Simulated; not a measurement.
# Hcp Mg, size series (36 atoms): geometry optimisation

Wanted: the relaxed structure of hcp Mg, size series (36 atoms) and its electronic structure.

Program: an electronic-structure code. Level of theory: Kohn-Sham DFT, PBE, PAW (set soft_2), plane waves. Results are calculated unless marked as measured.

### Step 1. The starting structure

The cell holds 36 atoms: 36 Mg. Its edges and angles: a = 9.627 Å, b = 9.627 Å, c = 10.422 Å, α = 90.0°, β = 90.0°, γ = 120.0°. It derives from Mg (hcp), repeated 3×3×2. Hcp Mg (a = 3.209 Å, c = 5.211 Å), 3 x 3 x 2 conventional cells; every coordinate displaced by a Gaussian of 0.03 Å.

### Step 2. Single point at the start

The forces at the start show how far the geometry lies from a minimum of this functional.

Input file input.yaml:

```yaml
crystal:
  lattice:
    - [9.627, 0.0, 0.0]
    - [-4.8135, 8.33723, 0.0]
    - [0.0, 0.0, 10.422]
  atoms:
    - { symbol: Mg, position: [0.00011, 0.99385, 0.00108] }
    - { symbol: Mg, position: [0.10556, 0.21783, 0.24784] }
    - { symbol: Mg, position: [0.99844, 0.00386, 0.49818] }
    - { symbol: Mg, position: [0.11166, 0.21966, 0.75175] }
    [... 26 atom lines left out ...]
    - { symbol: Mg, position: [0.66898, 0.33673, 0.49942] }
    - { symbol: Mg, position: [0.78322, 0.55642, 0.74679] }
    - { symbol: Mg, position: [0.6684, 0.66777, 0.00549] }
    - { symbol: Mg, position: [0.77869, 0.89027, 0.25134] }
    - { symbol: Mg, position: [0.6636, 0.66651, 0.49928] }
    - { symbol: Mg, position: [0.77444, 0.88281, 0.7506] }
kpoints:
  mp_grid: { grid: [2, 2, 2] }
hamiltonian:
  xc: pbe
scf:
  occupations: { method: cold, width: 0.15 }
output:
  forces: true
  stress: true
  populations: intrinsic
  dos:
    method: { smearing: { sigma: 0.15 } }
    de: 0.1
    projected: { site_lists: { Mg: [Mg] } }
  eigenvalues: true
```

Command:

```console
dft run input.yaml --threads 4 --pin off --max-ram 8192MiB --backend cpu --events-out ev --progress --plain --runs-dir out
```

Elapsed: 27 s, on 4 threads of Arm Neoverse V2, shared host; peak memory 3.2 GiB; 1.8 min of CPU time.

Read from the output:

| Property | Result |
| --- | --- |
| free energy | -69255.5350 eV |
| free energy per atom | -1923.7649 eV/atom |
| SCF cycles | 6 |
| pressure | -0.343 GPa |
| r.m.s. force component | 0.08358 eV/Å |
| longest force | 0.2807 eV/Å |
| Fermi energy | 5.407 eV |
| levels partly filled by over 2 per cent | 21 |
| spilling of the projection | 0.005859 |

The r.m.s. force component of 0.084 eV/Å and the pressure of -0.34 GPa set the starting point.

Length of the force by element:

```tsv
element	coordination	atoms	mean length of the force (eV/Å)	spread	least	most
Mg	all	36	0.133	0.0579	0.0409	0.281
```

### Step 3. Relaxation

The atoms are relaxed in the fixed cell, aiming at the force tolerance of the input.

input.yaml, the sections that differ from step 2:

```yaml
output:
  forces: true
relax:
  f_tol: 0.03
  max_steps: 53
# crystal, kpoints, hamiltonian, scf: as in step 2
```

It took 40 s on 4 threads; peak memory 3.2 GiB; 2.6 min of CPU time.

Relaxation path:

```tsv
step	energy less that of the first step (eV)	largest force component (eV/Å)
1	0.0000	0.2352
2	-0.1127	0.0450
3	-0.1193	0.0026
```

The atoms that moved most (Å):

```tsv
atom	dx	dy	dz	length
Mg24	0.029	0.051	-0.073	0.093
Mg13	-0.039	-0.021	0.074	0.086
Mg8	0.082	0.003	0.013	0.083
Mg25	0.026	-0.039	-0.058	0.075
Mg29	0.045	-0.056	0.007	0.072
Mg7	-0.064	-0.013	0.020	0.068
Mg17	-0.055	-0.016	-0.028	0.064
Mg9	0.023	-0.029	0.049	0.061
```

The relaxed structure:

```cif
data_structure
_symmetry_space_group_name_H-M 'P 1'
_symmetry_Int_Tables_number 1
_cell_length_a 9.6270
_cell_length_b 9.6270
_cell_length_c 10.4220
_cell_angle_alpha 90.000
_cell_angle_beta 90.000
_cell_angle_gamma 120.000
_cell_volume 836.50
loop_
_atom_site_label
_atom_site_type_symbol
_atom_site_fract_x
_atom_site_fract_y
_atom_site_fract_z
_atom_site_occupancy
Mg1 Mg 0.00049 0.99962 0.00038 1
Mg2 Mg 0.11151 0.22183 0.25033 1
Mg3 Mg 0.00048 0.99970 0.50039 1
Mg4 Mg 0.11156 0.22186 0.75045 1
Mg5 Mg 0.00042 0.33302 0.00045 1
Mg6 Mg 0.11163 0.55522 0.25042 1
Mg7 Mg 0.00057 0.33303 0.50044 1
Mg8 Mg 0.11150 0.55520 0.75044 1
Mg9 Mg 0.00056 0.66645 0.00032 1
Mg10 Mg 0.11164 0.88857 0.25037 1
Mg11 Mg 0.00051 0.66636 0.50030 1
Mg12 Mg 0.11170 0.88865 0.75032 1
Mg13 Mg 0.33390 0.99973 0.00029 1
Mg14 Mg 0.44494 0.22188 0.25037 1
Mg15 Mg 0.33391 0.99967 0.50027 1
Mg16 Mg 0.44498 0.22191 0.75034 1
Mg17 Mg 0.33383 0.33300 0.00041 1
Mg18 Mg 0.44492 0.55519 0.25037 1
Mg19 Mg 0.33376 0.33293 0.50037 1
Mg20 Mg 0.44489 0.55511 0.75038 1
Mg21 Mg 0.33380 0.66629 0.00039 1
Mg22 Mg 0.44491 0.88848 0.25041 1
Mg23 Mg 0.33384 0.66640 0.50044 1
Mg24 Mg 0.44491 0.88846 0.75050 1
Mg25 Mg 0.66720 0.99977 0.00054 1
Mg26 Mg 0.77821 0.22191 0.25051 1
Mg27 Mg 0.66716 0.99968 0.50055 1
Mg28 Mg 0.77821 0.22186 0.75047 1
Mg29 Mg 0.66720 0.33316 0.00040 1
Mg30 Mg 0.77829 0.55526 0.25041 1
Mg31 Mg 0.66719 0.33311 0.50039 1
Mg32 Mg 0.77832 0.55532 0.75036 1
Mg33 Mg 0.66713 0.66639 0.00047 1
Mg34 Mg 0.77825 0.88856 0.25044 1
Mg35 Mg 0.66712 0.66635 0.50043 1
Mg36 Mg 0.77820 0.88850 0.75046 1
```

The relaxation changed the energy by -3.31 meV/atom, and atoms moved by 0.051 Å r.m.s., 0.093 Å at most.

### Step 4. Structure statistics after relaxation

Bonds before and after, by the cutoffs listed below:

```tsv
pair	bonds before	bonds after	mean before (Å)	mean after (Å)	spread before (Å)	spread after (Å)
Mg-Mg	216	216	3.204	3.203	0.042	0.006
```

Density 1.74 g/cm³, 23.24 Å³ an atom.

Pair distribution function in bins of 0.1 Å:

```tsv
r (Å)	total
3.05	0.00
3.15	11.00
3.25	10.70
3.35	0.00
3.45	0.00
3.55	0.00
3.65	0.00
3.75	0.00
3.85	0.00
3.95	0.00
4.05	0.00
4.15	0.00
4.25	0.00
4.35	0.00
4.45	0.00
4.55	5.42
4.65	0.00
4.75	0.00
4.85	0.00
4.95	0.00
5.05	0.00
5.15	0.00
5.25	1.35
5.35	0.00
5.45	0.00
5.55	10.70
5.65	0.00
5.75	0.00
5.85	0.00
5.95	0.00
6.05	0.00
6.15	5.91
6.25	0.00
6.35	0.00
6.45	2.69
6.55	0.00
6.65	0.00
6.75	0.00
6.85	0.00
6.95	0.00
7.05	0.00
7.15	4.31
7.25	0.00
7.35	0.00
```

Bonds by pair of elements; cutoffs follow the first minimum of g(r), held within bounds set by covalent radii, and pairs that aren't listed don't count as bonded:

```tsv
pair A-B	cutoff (Å)	bonds	mean length (Å)	spread (Å)	shortest (Å)	B about A	A about B
Mg-Mg	3.62	216	3.20	0.006	3.20	12	12
```

How many atoms have how many bonded neighbours:

```tsv
element	mean	12
Mg	12	36
```

The first peak of g(r) lies near 3.20 Å. By these cutoffs all Mg atoms have 12 bonded neighbours.

### Step 5. Single point at the relaxed geometry

The electronic structure is read at the final geometry, in a run of its own.

Input file input.yaml:

```yaml
crystal:
  lattice:
    - [9.627, 0.0, 0.0]
    - [-4.8135, 8.33723, 0.0]
    - [0.0, 0.0, 10.422]
  atoms:
    - { symbol: Mg, position: [0.00049, 0.99962, 0.00038] }
    - { symbol: Mg, position: [0.11151, 0.22183, 0.25033] }
    - { symbol: Mg, position: [0.00048, 0.9997, 0.50039] }
    - { symbol: Mg, position: [0.11156, 0.22186, 0.75045] }
    [... 26 atom lines left out ...]
    - { symbol: Mg, position: [0.66719, 0.33311, 0.50039] }
    - { symbol: Mg, position: [0.77832, 0.55532, 0.75036] }
    - { symbol: Mg, position: [0.66713, 0.66639, 0.00047] }
    - { symbol: Mg, position: [0.77825, 0.88856, 0.25044] }
    - { symbol: Mg, position: [0.66712, 0.66635, 0.50043] }
    - { symbol: Mg, position: [0.7782, 0.8885, 0.75046] }
kpoints:
  mp_grid: { grid: [2, 2, 2] }
hamiltonian:
  xc: pbe
scf:
  occupations: { method: cold, width: 0.15 }
output:
  forces: true
  stress: true
  populations: intrinsic
  dos:
    method: { smearing: { sigma: 0.15 } }
    de: 0.1
    projected: { site_lists: { Mg: [Mg] } }
  eigenvalues: true
  write_density: true
  write_potential: true
  volumetric_format: npy
  elf: true
```

Run time: 30 s. Hardware: 4 threads; peak memory 3.2 GiB.

Read from the output:

| Quantity | Value |
| --- | --- |
| free energy | -69255.6543 eV |
| free energy per atom | -1923.7682 eV/atom |
| SCF cycles | 6 |
| pressure | -0.4037 GPa |
| r.m.s. force component | 0.00077 eV/Å |
| longest force | 0.00274 eV/Å |
| Fermi energy | 5.405 eV |
| levels partly filled by over 2 per cent | 18 |
| spilling of the projection | 0.01549 |

States in the cell by windows of 1 eV, zero at the Fermi level; the larger projections on atomic orbitals stand beside the total:

```tsv
from (eV)	to (eV)	total	Mg s
-18	-7	0.0	0.0
-7	-6	2.5	2.5
-6	-5	4.8	4.8
-5	-4	10.4	10.2
-4	-3	11.0	10.2
-3	-2	10.8	9.1
-2	-1	15.1	9.2
-1	0	17.3	5.7
0	1	16.0	6.0
1	2	15.2	3.5
```

The stored curve holds about 72 of the 360 electrons; the rest, give or take the few that broadening carries across the Fermi level, lie in deeper levels below its range.

The levels nearest the highest filled one (over half full), pooled over k-points and spins:

```tsv
level less the highest filled one (eV)	occupation
-2.0e-4	1.03
-2.0e-4	1.03
-2.0e-4	1.03
-1.0e-4	1.03
0	1.03
0	1.03
0.0496	0.584
0.0497	0.584
0.0497	0.584
0.0498	0.583
0.0499	0.582
0.0499	0.582
```

### Step 6. What came out

- energy change in the relaxation: -3.314 meV/atom
- r.m.s. displacement: 0.051 Å
- largest displacement: 0.093 Å
- free energy per atom: -1923.7682 eV/atom
- density: 1.737 g/cm³
- pressure: -0.4037 GPa
- r.m.s. force component: 0.00077 eV/Å
- wall time of the 3 DFT runs: 97 s

Relaxation lowers the energy by 3.31 meV/atom and moves atoms by 0.051 Å r.m.s.; the r.m.s. force component goes from 0.084 to 7.7e-4 eV/Å, the pressure goes from -0.34 to -0.40 GPa. By the final cutoffs no bond was broken or made. The r.m.s. move is of the size of the random displacements put into the start (0.052 Å r.m.s. in three dimensions). From the first step to the last the energy fell by 0.119 eV, and the largest move was 0.09 Å (Mg24). The Mg-Mg bonds go from 3.204 Å (spread 0.042) to 3.203 Å (spread 0.006). By these cutoffs all Mg atoms have 12 bonded neighbours. 18 levels are partly filled, by over 2 % (on the run's k-points), as in a metal.

[Logs are printed without paths, hosts, clocks, repeated set-up lines and the standing remarks that a program may print on its own settings, such as how far it seeks lower states.]

[Hosts, paths, dates, database ids (printed as entryN), source tags and the programs' standing remarks are cut or masked in the printed files.]
